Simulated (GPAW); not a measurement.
# Near-edge structure at the N K edge of wurtzite (GaN)₁₋ₓ(InN)ₓ at x = 0.25

Aim: the N K edge in wurtzite (GaN)₁₋ₓ(InN)ₓ at x = 0.25, one member of a composition series.

Main program and level: GPAW 26.7.0; X-ray absorption from dipole matrix elements to empty bands, plane-wave PAW PBE.

Report form: the programs' logs are mostly left out.

## (1) Set-up

The cell holds 16 atoms: 6 Ga, 8 N and 2 In. Its edges and angles: a = 6.556 Å, b = 5.678 Å, c = 5.314 Å, α = 90.0°, β = 90.0°, γ = 90.0°. 16-atom wurtzite cell, 2 of 8 Ga sites taken by In at random, lattice constants typed for the ends and interpolated (Vegard).

As a file:

```xyz
16
Lattice="6.5560 0.0000 0.0000 0.0000 5.6777 0.0000 0.0000 0.0000 5.3145" Properties=species:S:1:pos:R:3 pbc="T T T"
Ga    0.0129    5.6639    0.0094
N     0.0078    1.9082    0.6541
Ga    6.5449    1.9102    2.6735
N     6.5463    5.6760    3.3126
In    1.6462    2.8472    5.2991
N     1.6268    4.7161    0.6556
Ga    1.6434    4.7273    2.6498
N     1.6479    2.8517    3.3172
Ga    3.2701    5.6724    5.3068
N     3.2629    1.8734    0.6553
In    3.2836    1.8760    2.6593
N     3.2886    5.6718    3.2977
Ga    4.9268    2.8309    5.3141
N     4.9116    4.7292    0.6609
Ga    4.9083    4.7206    2.6519
N     4.9284    2.8363    3.3073
```

## (2) Relaxation

Bond lengths around the absorber set the edge shape, so the atoms are relaxed before any spectrum.

relax.py reads:

```python
import numpy as np
from ase import Atoms
from ase.parallel import parprint, paropen
from gpaw import GPAW, PW, FermiDirac, Mixer, MixerDif, setup_paths
from ase.optimize import BFGS

atoms = Atoms('GaNGaNInNGaNGaNInNGaNGaN',
    cell=[[6.556, 0, 0],
     [0, 5.677663, 0],
     [0, 0, 5.3145]],
    scaled_positions=[[0.001963, 0.99757, 0.001766],
     [0.001195, 0.336087, 0.123074],
     [0.998309, 0.336448, 0.503064],
     [0.998519, 0.999711, 0.623314],
     [0.251095, 0.501478, 0.997099],
     [0.248142, 0.830648, 0.123358],
     [0.250664, 0.832617, 0.498598],
     [0.251354, 0.502265, 0.62418],
     [0.498791, 0.999065, 0.998557],
     [0.497694, 0.329964, 0.123305],
     [0.500857, 0.330411, 0.500395],
     [0.501623, 0.99897, 0.620515],
     [0.751497, 0.498604, 0.999919],
     [0.749174, 0.832955, 0.124358],
     [0.74868, 0.831439, 0.498987],
     [0.751743, 0.499553, 0.622322]],
    pbc=True)
atoms.calc = GPAW(legacy_gpaw=True, mode=PW(500, force_complex_dtype=True), xc='PBE', setups={},
    kpts={'size': (3, 3, 3), 'gamma': True}, occupations=FermiDirac(0.08),
    charge=0, mixer=Mixer(0.1, 5, 50), maxiter=150,
    convergence={'density': 0.0001, 'eigenstates': 1e-6}, txt='relax.txt')
steps = []
opt = BFGS(atoms, logfile='-')
opt.attach(lambda: steps.append([atoms.get_potential_energy(), float(np.linalg.norm(atoms.get_forces(), axis=1).max())]))
done = opt.run(fmax=0.05, steps=30)
out = dict(done=bool(done), steps=steps, frac=atoms.get_scaled_positions().tolist())
import json
with paropen('out.json', 'w') as f:
    json.dump(out, f)
```

The run is started by

```bash
$ OMP_NUM_THREADS=1 mpirun -n 4 gpaw python relax.py
```

Elapsed: 2.5 min, on 4 MPI ranks of Arm Neoverse V2, shared host; peak memory 0.3 GiB.

In 10 steps the energy fell by 1415 meV (energies extrapolated to zero smearing) and the largest force to 0.044 eV/Å. Atom 10 (N; the text counts from 1, the script from 0) is among those that moved most, by 0.17 Å.

## (3) Ground state of the crystal

A plain self-consistent run shows whether there is a gap, which decides the set-up of the core-hole run.

scf.py reads:

```python
import numpy as np
from ase import Atoms
from ase.parallel import parprint, paropen
from gpaw import GPAW, PW, FermiDirac, Mixer, MixerDif, setup_paths
from gpaw.test import gen
setup_paths.insert(0, '.')
gen('N', name='nch1s', xcname='PBE', corehole=(1, 0, 0), write_xml=True)
from gpaw.mpi import world
world.barrier()

atoms = Atoms('GaNGaNInNGaNGaNInNGaNGaN',
    cell=[[6.556, 0, 0],
     [0, 5.677663, 0],
     [0, 0, 5.3145]],
    scaled_positions=[[0.9939865, 0.0012943, 0.0012939],
     [0.9839026, 0.3219988, 0.1321155],
     [0.9960397, 0.330557, 0.500001],
     [0.998033, 0.0040504, 0.6282466],
     [0.2445806, 0.5041079, 0.001709],
     [0.2482769, 0.8599664, 0.129811],
     [0.2443798, 0.83978, 0.5000884],
     [0.235655, 0.508891, 0.600113],
     [0.5054559, 0.9924195, 0.0000565],
     [0.5147164, 0.323315, 0.1000289],
     [0.5059083, 0.3281831, 0.5016971],
     [0.5017071, 0.9722406, 0.6297749],
     [0.7544409, 0.50163, 0.000056],
     [0.7517775, 0.8281868, 0.1283013],
     [0.7558836, 0.8310018, 0.5012811],
     [0.7666327, 0.5103062, 0.6321277]],
    pbc=True)
atoms.calc = calc = GPAW(legacy_gpaw=True, mode=PW(500, force_complex_dtype=True), xc='PBE', setups={1: 'nch1s'},
    kpts={'size': (3, 4, 4), 'gamma': True}, occupations=FermiDirac(0.05),
    charge=0, mixer=Mixer(0.1, 5, 50), maxiter=150,
    convergence={'density': 0.0001, 'eigenstates': 1e-6}, txt='scf.txt')
energy = atoms.get_potential_energy() + calc.get_reference_energy()
ef = calc.get_fermi_level()
out = dict(energy=energy, fermi=ef, forces=atoms.get_forces().tolist())
parprint(f'all-electron energy {energy:.4f} eV, Fermi level {ef:.4f} eV')
ev = np.array([[calc.get_eigenvalues(k, s) for k in range(len(calc.get_ibz_k_points()))] for s in range(calc.get_number_of_spins())])
out['homo'], out['lumo'], out['counts'] = ev[ev < ef].max(), ev[ev > ef].min(), sorted(set((ev < ef).sum((0, 2)).tolist()))
out['filled'] = (ev[:, 0] < ef).sum(1).tolist()
import json
with paropen('out.json', 'w') as f:
    json.dump(out, f)
```

The run is started by

```bash
$ OMP_NUM_THREADS=1 mpirun -n 4 gpaw python scf.py
```

The job ended after 43 s (4 MPI ranks; peak memory 0.31 GiB).

The mesh shows a gap of 1.11 eV. The excited electron is kept all the same, so that all members of the series, with or without a gap, are treated alike.

## (4) Reference energy of the cell

The photon energy needs a difference of total energies, so the cell and mesh of the coming hole run are first run without a hole.

scf.py, as its differences from that of step 3:

```diff
@@ -32,3 +32,3 @@
 atoms.calc = calc = GPAW(legacy_gpaw=True, mode=PW(500, force_complex_dtype=True), xc='PBE', setups={1: 'nch1s'},
-    kpts={'size': (3, 4, 4), 'gamma': True}, occupations=FermiDirac(0.05),
+    kpts={'size': (3, 3, 3), 'gamma': True}, occupations=FermiDirac(0.02),
     charge=0, mixer=Mixer(0.1, 5, 50), maxiter=150,
```

Elapsed: 24 s, on 4 MPI ranks; peak memory 0.29 GiB; 95 s of CPU time.

Reference energy: -649202.188 eV with the cores included.

## (5) Spectrum with XCH, N atom 2

The holes are 5.3 Å apart. In GPAW the data set carries the hole's charge, so charge=0 means a charged cell and charge=-1 a neutral one. The excited electron is kept in the cell, where it fills the lowest empty states and screens the hole. After the field has converged, empty bands are computed with the density fixed and the dipole matrix elements are summed.

The absorber has 2 Ga at 1.95 Å, 1 Ga at 1.96 Å and 1 In at 2.11 Å (distorted tetrahedral).

xas.py reads:

```python
import numpy as np
from ase import Atoms
from ase.parallel import parprint, paropen
from gpaw import GPAW, PW, FermiDirac, Mixer, MixerDif, setup_paths
from gpaw.test import gen
setup_paths.insert(0, '.')
gen('N', name='fch1s', xcname='PBE', corehole=(1, 0, 1), write_xml=True)
from gpaw.mpi import world
world.barrier()

atoms = Atoms('GaNGaNInNGaNGaNInNGaNGaN',
    cell=[[6.556, 0, 0],
     [0, 5.677663, 0],
     [0, 0, 5.3145]],
    scaled_positions=[[0.9939865, 0.0012943, 0.0012939],
     [0.9839026, 0.3219988, 0.1321155],
     [0.9960397, 0.330557, 0.500001],
     [0.998033, 0.0040504, 0.6282466],
     [0.2445806, 0.5041079, 0.001709],
     [0.2482769, 0.8599664, 0.129811],
     [0.2443798, 0.83978, 0.5000884],
     [0.235655, 0.508891, 0.600113],
     [0.5054559, 0.9924195, 0.0000565],
     [0.5147164, 0.323315, 0.1000289],
     [0.5059083, 0.3281831, 0.5016971],
     [0.5017071, 0.9722406, 0.6297749],
     [0.7544409, 0.50163, 0.000056],
     [0.7517775, 0.8281868, 0.1283013],
     [0.7558836, 0.8310018, 0.5012811],
     [0.7666327, 0.5103062, 0.6321277]],
    pbc=True)
atoms.calc = calc = GPAW(legacy_gpaw=True, mode=PW(500, force_complex_dtype=True), xc='PBE', setups={1: 'fch1s'},
    kpts={'size': (3, 3, 3), 'gamma': True}, occupations=FermiDirac(0.04),
    charge=-1, mixer=Mixer(0.1, 5, 50), maxiter=150,
    convergence={'density': 0.0001, 'eigenstates': 1e-6}, txt='scf.txt')
energy = atoms.get_potential_energy() + calc.get_reference_energy()
ef = calc.get_fermi_level()
out = dict(energy=energy, fermi=ef, forces=atoms.get_forces().tolist())
parprint(f'all-electron energy {energy:.4f} eV, Fermi level {ef:.4f} eV')
ev = np.array([[calc.get_eigenvalues(k, s) for k in range(len(calc.get_ibz_k_points()))] for s in range(calc.get_number_of_spins())])
out['homo'], out['lumo'], out['counts'] = ev[ev < ef].max(), ev[ev > ef].min(), sorted(set((ev < ef).sum((0, 2)).tolist()))
out['filled'] = (ev[:, 0] < ef).sum(1).tolist()

from ase.units import Ha
from gpaw.xas import dipole_matrix_elements
nb = int(calc.get_number_of_electrons() / 2) + 103
top, nb = nb, nb + 8 + nb // 12
nscf = calc.fixed_density(kpts={'size': (4, 4, 4), 'gamma': True}, nbands=nb,
    convergence={'bands': top, 'eigenstates': 5e-3}, maxiter=60, txt='nscf.txt')
cell = atoms.cell.array
ops = [cell.T @ U.T @ np.linalg.inv(cell.T) for U in nscf.wfs.kd.symmetry.op_scc]
filled = [42]  # bands filled in the ground state, by spin
E = np.arange(-6, 30, 0.1)
fwhm = np.interp(E, [4, 25], [0.9, 3.5])
Y, X, zero, highest = 0, 0, 1e9, 1e9
for spin in range(nscf.get_number_of_spins()):
    wfs = nscf.wfs
    mine = wfs.bd.get_slice()  # this rank's bands
    A = dipole_matrix_elements(wfs.setups[1])
    eps = np.zeros((wfs.kd.nibzkpts, nb))
    d = np.zeros((3, A.shape[1], wfs.kd.nibzkpts, nb), complex)
    for kpt in wfs.kpt_u:
        if kpt.s == spin and 1 in kpt.P_ani:
            eps[kpt.k, mine] = kpt.eps_n * Ha
            d[:, :, kpt.k, mine] = (kpt.weight * wfs.nspins / 2) ** 0.5 * np.inner(A, kpt.P_ani[1])
    world.sum(eps)
    world.sum(d)
    T = np.einsum('amkn,bmkn->abkn', d, d.conj()).real
    T = sum(np.einsum('ai,ijkn,bj->abkn', R, T, R) for R in ops) / len(ops)
    empty = np.ones_like(eps, bool) & (np.arange(nb) >= filled[spin])
    zero, highest = min(zero, eps[empty].min()), min(highest, eps[:, top - 1].min())
    lines = [(eps, T, empty)] if spin == 0 else lines + [(eps, T, empty)]
for eps, T, empty in lines:
    f = np.einsum('aakn->akn', T).reshape(3, -1)
    x = eps.ravel() - zero
    w = np.interp(x, E, fwhm) / 2.35482
    g = np.exp(-0.5 * ((E[:, None] - x) / w) ** 2) / (w * (2 * np.pi) ** 0.5)
    Y = Y + (f * empty.ravel()) @ g.T
    X = X + (f * ~empty.ravel()) @ g.T
out.update(E=E.round(2).tolist(), xas=Y.tolist(), xes=X.tolist(), zero=zero, valid=highest - zero, nk=len(eps), nb=nb)
for i in range(0, len(E), 10):
    parprint(f'{E[i]:7.2f}', *(f'{v:10.3e}' for v in Y[:, i]))
import json
with paropen('out.json', 'w') as f:
    json.dump(out, f)
```

The run is started by

```bash
$ OMP_NUM_THREADS=1 mpirun -n 4 gpaw python xas.py
```

The job ended after 1.8 min (4 MPI ranks; peak memory 0.51 GiB; 7.4 min of CPU time).

The N K spectrum, N atom 2, excited-electron core hole (neutral cell) (energy from the bottom of the conduction band, which holds the excited electron; intensity scaled to a mean of 1 over the first 20 eV):

| E (eV) | isotropic | ε ∥ x | ε ∥ y | ε ∥ z |
| --- | --- | --- | --- | --- |
| -2.0 | 0.00 | 0.00 | 0.00 | 0.00 |
| -1.5 | 0.00 | 0.00 | 0.00 | 0.00 |
| -1.0 | 0.00 | 0.00 | 0.00 | 0.00 |
| -0.5 | 0.00 | 0.00 | 0.00 | 0.00 |
| 0.0 | 0.00 | 0.00 | 0.00 | 0.00 |
| 0.5 | 0.02 | 0.03 | 0.02 | 0.01 |
| 1.0 | 0.07 | 0.09 | 0.08 | 0.05 |
| 1.5 | 0.18 | 0.22 | 0.17 | 0.14 |
| 2.0 | 0.36 | 0.49 | 0.32 | 0.28 |
| 2.5 | 0.69 | 0.86 | 0.65 | 0.56 |
| 3.0 | 1.28 | 1.26 | 1.31 | 1.28 |
| 3.5 | 1.68 | 1.57 | 1.74 | 1.71 |
| 4.0 | 1.84 | 1.69 | 1.89 | 1.95 |
| 4.5 | 2.11 | 1.93 | 1.92 | 2.48 |
| 5.0 | 2.32 | 2.27 | 2.27 | 2.42 |
| 5.5 | 2.88 | 2.97 | 3.13 | 2.55 |
| 6.0 | 3.03 | 2.96 | 3.37 | 2.75 |
| 6.5 | 2.51 | 2.13 | 2.80 | 2.59 |
| 7.0 | 1.92 | 1.44 | 2.08 | 2.24 |
| 7.5 | 1.56 | 1.07 | 1.56 | 2.04 |
| 8.0 | 1.44 | 1.04 | 1.26 | 2.02 |
| 8.5 | 1.27 | 1.13 | 1.00 | 1.68 |
| 9.0 | 1.06 | 1.15 | 0.85 | 1.19 |
| 9.5 | 0.95 | 1.14 | 0.87 | 0.83 |
| 10.0 | 0.93 | 1.17 | 1.01 | 0.61 |
| 10.5 | 0.93 | 1.19 | 1.12 | 0.49 |
| 11.0 | 0.90 | 1.12 | 1.14 | 0.46 |
| 11.5 | 0.83 | 0.98 | 1.02 | 0.47 |
| 12.0 | 0.72 | 0.82 | 0.82 | 0.51 |
| 12.5 | 0.61 | 0.66 | 0.60 | 0.56 |
| 13.0 | 0.52 | 0.52 | 0.44 | 0.60 |
| 13.5 | 0.46 | 0.42 | 0.34 | 0.61 |
| 14.0 | 0.41 | 0.36 | 0.29 | 0.59 |
| 14.5 | 0.39 | 0.33 | 0.28 | 0.56 |
| 15.0 | 0.40 | 0.34 | 0.32 | 0.54 |
| 15.5 | 0.43 | 0.37 | 0.38 | 0.54 |
| 16.0 | 0.46 | 0.40 | 0.44 | 0.55 |
| 16.5 | 0.50 | 0.43 | 0.48 | 0.59 |
| 17.0 | 0.53 | 0.45 | 0.51 | 0.63 |
| 17.5 | 0.57 | 0.48 | 0.54 | 0.69 |
| 18.0 | 0.61 | 0.52 | 0.58 | 0.73 |
| 18.5 | 0.66 | 0.58 | 0.64 | 0.77 |
| 19.0 | 0.71 | 0.63 | 0.72 | 0.78 |
| 19.5 | 0.75 | 0.69 | 0.80 | 0.77 |
| 20.0 | 0.80 | 0.74 | 0.88 | 0.77 |
| 20.5 | 0.84 | 0.79 | 0.96 | 0.78 |
| 21.0 | 0.90 | 0.84 | 1.04 | 0.83 |
| 21.5 | 0.97 | 0.90 | 1.10 | 0.90 |
| 22.0 | 1.02 | 0.95 | 1.12 | 1.00 |
| 22.5 | 1.06 | 0.98 | 1.11 | 1.09 |
| 23.0 | 1.06 | 0.98 | 1.07 | 1.15 |
| 23.5 | 1.04 | 0.96 | 1.01 | 1.16 |
| 24.0 | 1.00 | 0.92 | 0.95 | 1.11 |
| 24.5 | 0.94 | 0.87 | 0.90 | 1.03 |
| 25.0 | 0.87 | 0.82 | 0.87 | 0.93 |
| 25.5 | 0.82 | 0.78 | 0.85 | 0.82 |
| 26.0 | 0.77 | 0.75 | 0.84 | 0.73 |

Main maxima below 24 eV (height): 5.8 eV (3.08) and 22.9 eV (1.07). A K edge sees empty p states on the absorber.

The total-energy difference is 405.90 eV. One term is added: -7.82 eV, since the hole is spin-paired here and a spin-polarised one costs that much less in the free atom (computed apart). The photon energy is then 398.08 eV. The functional leaves an error of a few eV in such absolute values.

## (6) Reference energy of the cell

The absorbing element, whose data set is made anew, changes for the next run, so it gets a reference energy of its own.

scf.py, as its differences from that of step 4:

```diff
@@ -6,3 +6,3 @@
 setup_paths.insert(0, '.')
-gen('N', name='nch1s', xcname='PBE', corehole=(1, 0, 0), write_xml=True)
+gen('Ga', name='nch1s', xcname='PBE', corehole=(1, 0, 0), write_xml=True)
 from gpaw.mpi import world
@@ -31,3 +31,3 @@
     pbc=True)
-atoms.calc = calc = GPAW(legacy_gpaw=True, mode=PW(500, force_complex_dtype=True), xc='PBE', setups={1: 'nch1s'},
+atoms.calc = calc = GPAW(legacy_gpaw=True, mode=PW(500, force_complex_dtype=True), xc='PBE', setups={2: 'nch1s'},
     kpts={'size': (3, 3, 3), 'gamma': True}, occupations=FermiDirac(0.02),
```

The run is started by

```bash
$ OMP_NUM_THREADS=1 mpirun -n 4 gpaw python scf.py
```

The job ended after 24 s (4 MPI ranks; peak memory 0.29 GiB; 96 s of CPU time).

Reference energy: -649202.188 eV with the cores included.

## (7) Spectrum with XCH, Ga atom 3

The holes are 5.3 Å apart. The excited electron is kept in the cell, where it fills the lowest empty states and screens the hole. After the field has converged, empty bands are computed with the density fixed and the dipole matrix elements are summed.

The absorber has 2 N at 1.94 Å, 1 N at 1.96 Å and 1 N at 1.98 Å (tetrahedral).

xas.py, as its differences from that of step 5:

```diff
@@ -6,3 +6,3 @@
 setup_paths.insert(0, '.')
-gen('N', name='fch1s', xcname='PBE', corehole=(1, 0, 1), write_xml=True)
+gen('Ga', name='fch1s', xcname='PBE', corehole=(1, 0, 1), write_xml=True)
 from gpaw.mpi import world
@@ -31,3 +31,3 @@
     pbc=True)
-atoms.calc = calc = GPAW(legacy_gpaw=True, mode=PW(500, force_complex_dtype=True), xc='PBE', setups={1: 'fch1s'},
+atoms.calc = calc = GPAW(legacy_gpaw=True, mode=PW(500, force_complex_dtype=True), xc='PBE', setups={2: 'fch1s'},
     kpts={'size': (3, 3, 3), 'gamma': True}, occupations=FermiDirac(0.04),
@@ -53,3 +53,3 @@
 E = np.arange(-6, 30, 0.1)
-fwhm = np.interp(E, [4, 25], [0.9, 3.5])
+fwhm = np.interp(E, [4, 25], [1.82, 3.5])
 Y, X, zero, highest = 0, 0, 1e9, 1e9
@@ -58,3 +58,3 @@
     mine = wfs.bd.get_slice()  # this rank's bands
-    A = dipole_matrix_elements(wfs.setups[1])
+    A = dipole_matrix_elements(wfs.setups[2])
     eps = np.zeros((wfs.kd.nibzkpts, nb))
@@ -62,5 +62,5 @@
     for kpt in wfs.kpt_u:
-        if kpt.s == spin and 1 in kpt.P_ani:
+        if kpt.s == spin and 2 in kpt.P_ani:
             eps[kpt.k, mine] = kpt.eps_n * Ha
-            d[:, :, kpt.k, mine] = (kpt.weight * wfs.nspins / 2) ** 0.5 * np.inner(A, kpt.P_ani[1])
+            d[:, :, kpt.k, mine] = (kpt.weight * wfs.nspins / 2) ** 0.5 * np.inner(A, kpt.P_ani[2])
     world.sum(eps)
```

The run is started by

```bash
$ OMP_NUM_THREADS=1 mpirun -n 4 gpaw python xas.py
```

Run time: 1.9 min. Hardware: 4 MPI ranks; peak memory 0.51 GiB; 7.5 min of CPU time.

The Ga K spectrum, Ga atom 3, excited-electron core hole (neutral cell) (energy from the bottom of the conduction band, which holds the excited electron; intensity scaled to a mean of 1 over the first 20 eV):

| E (eV) | isotropic | ε ∥ x | ε ∥ y | ε ∥ z |
| --- | --- | --- | --- | --- |
| -2.0 | 0.00 | 0.00 | 0.00 | 0.00 |
| -1.5 | 0.00 | 0.00 | 0.00 | 0.00 |
| -1.0 | 0.00 | 0.00 | 0.00 | 0.00 |
| -0.5 | 0.00 | 0.00 | 0.00 | 0.00 |
| 0.0 | 0.00 | 0.00 | 0.00 | 0.00 |
| 0.5 | 0.01 | 0.01 | 0.01 | 0.01 |
| 1.0 | 0.03 | 0.03 | 0.03 | 0.02 |
| 1.5 | 0.09 | 0.11 | 0.08 | 0.08 |
| 2.0 | 0.22 | 0.27 | 0.20 | 0.19 |
| 2.5 | 0.45 | 0.54 | 0.40 | 0.42 |
| 3.0 | 0.72 | 0.83 | 0.63 | 0.70 |
| 3.5 | 0.93 | 1.04 | 0.81 | 0.95 |
| 4.0 | 1.04 | 1.12 | 0.91 | 1.09 |
| 4.5 | 1.05 | 1.07 | 0.92 | 1.15 |
| 5.0 | 1.05 | 1.00 | 0.91 | 1.25 |
| 5.5 | 1.12 | 1.00 | 0.92 | 1.44 |
| 6.0 | 1.26 | 1.11 | 1.02 | 1.64 |
| 6.5 | 1.46 | 1.32 | 1.26 | 1.79 |
| 7.0 | 1.70 | 1.62 | 1.62 | 1.86 |
| 7.5 | 1.95 | 1.98 | 2.05 | 1.82 |
| 8.0 | 2.10 | 2.26 | 2.39 | 1.66 |
| 8.5 | 2.07 | 2.31 | 2.47 | 1.42 |
| 9.0 | 1.86 | 2.11 | 2.28 | 1.19 |
| 9.5 | 1.57 | 1.74 | 1.93 | 1.05 |
| 10.0 | 1.32 | 1.36 | 1.58 | 1.02 |
| 10.5 | 1.15 | 1.06 | 1.32 | 1.08 |
| 11.0 | 1.06 | 0.86 | 1.14 | 1.16 |
| 11.5 | 0.98 | 0.75 | 1.00 | 1.19 |
| 12.0 | 0.90 | 0.68 | 0.86 | 1.14 |
| 12.5 | 0.80 | 0.63 | 0.73 | 1.02 |
| 13.0 | 0.71 | 0.60 | 0.63 | 0.90 |
| 13.5 | 0.65 | 0.57 | 0.56 | 0.81 |
| 14.0 | 0.62 | 0.57 | 0.53 | 0.78 |
| 14.5 | 0.64 | 0.58 | 0.53 | 0.79 |
| 15.0 | 0.68 | 0.62 | 0.57 | 0.85 |
| 15.5 | 0.75 | 0.68 | 0.64 | 0.93 |
| 16.0 | 0.84 | 0.75 | 0.73 | 1.03 |
| 16.5 | 0.92 | 0.82 | 0.83 | 1.12 |
| 17.0 | 1.01 | 0.91 | 0.92 | 1.19 |
| 17.5 | 1.07 | 0.99 | 1.01 | 1.21 |
| 18.0 | 1.12 | 1.07 | 1.09 | 1.18 |
| 18.5 | 1.13 | 1.13 | 1.17 | 1.11 |
| 19.0 | 1.13 | 1.18 | 1.21 | 1.00 |
| 19.5 | 1.11 | 1.21 | 1.23 | 0.90 |
| 20.0 | 1.09 | 1.22 | 1.22 | 0.83 |
| 20.5 | 1.05 | 1.20 | 1.18 | 0.78 |
| 21.0 | 1.02 | 1.17 | 1.12 | 0.76 |
| 21.5 | 0.97 | 1.12 | 1.05 | 0.76 |
| 22.0 | 0.93 | 1.06 | 0.97 | 0.76 |
| 22.5 | 0.89 | 1.00 | 0.89 | 0.76 |
| 23.0 | 0.85 | 0.94 | 0.82 | 0.78 |
| 23.5 | 0.82 | 0.90 | 0.76 | 0.80 |
| 24.0 | 0.80 | 0.85 | 0.71 | 0.82 |
| 24.5 | 0.78 | 0.82 | 0.67 | 0.85 |
| 25.0 | 0.77 | 0.79 | 0.65 | 0.86 |
| 25.5 | 0.75 | 0.75 | 0.64 | 0.86 |
| 26.0 | 0.73 | 0.72 | 0.63 | 0.84 |
| 26.5 | 0.71 | 0.68 | 0.64 | 0.80 |

Main maxima below 26 eV (height): 8.2 eV (2.12) and 18.6 eV (1.14). 

The energy difference (zero at 10402 eV) isn't read as a photon energy: for so heavy an absorber the terms left out (the hole's spin, the functional's error) amount to tens of eV or more.

## (8) Summary of results

```
absorber and edge                               : N K, atom 2 of the ground-state input (counted from 1)
surroundings                                    : 2 Ga at 1.95 Å, 1 Ga at 1.96 Å and 1 In at 2.11 Å (distorted tetrahedral)
highest intensity below 16 eV                   : 5.8 eV above the zero, height 3.08
photon energy of the zero, with the added terms : 398.1 eV (raw 405.9 eV; uncertain by a few eV)
```

The N K edge of atom 2, with 2 Ga at 1.95 Å, 1 Ga at 1.96 Å and 1 In at 2.11 Å (distorted tetrahedral), has its highest intensity of the first 16 eV at 5.8 eV above the zero, near 404 eV in photon energy (uncertain by a few eV), 3.1 times the mean level of the first 20 eV (Gaussian full width 0.9 eV up to 4 eV, rising linearly to 3.5 eV at 25 eV). At the N K edge of atom 2 polarisation matters most near 7.8 eV, where the curves differ by 1.0 on this scale. The holes are only 5.3 Å apart, so the shape is probably not converged with cell size; no larger cell was run here. The mesh is coarse (0.30 Å⁻¹ between points), so small maxima may be mesh ripples. Lifetime broadening is put in by hand, and intensities beyond about 20 eV depend on it and on the partial waves.

[Logs are printed without paths, hosts, clocks, repeated set-up lines and the standing remarks that a program may print on its own settings, such as how far it seeks lower states.]

[Hosts, paths, dates, database ids (printed as entryN), source tags and the programs' standing remarks are cut or masked in the printed files.]

[Lists of maxima count a maximum above −3 eV only where it reaches 4 % of the highest in the window and stands out from its surroundings by 2 % of it (1.5 % where it reaches 55 %); shoulders and weaker maxima are passed over, and of the rest the first, up to two pre-edge ones and the few strongest are named.]
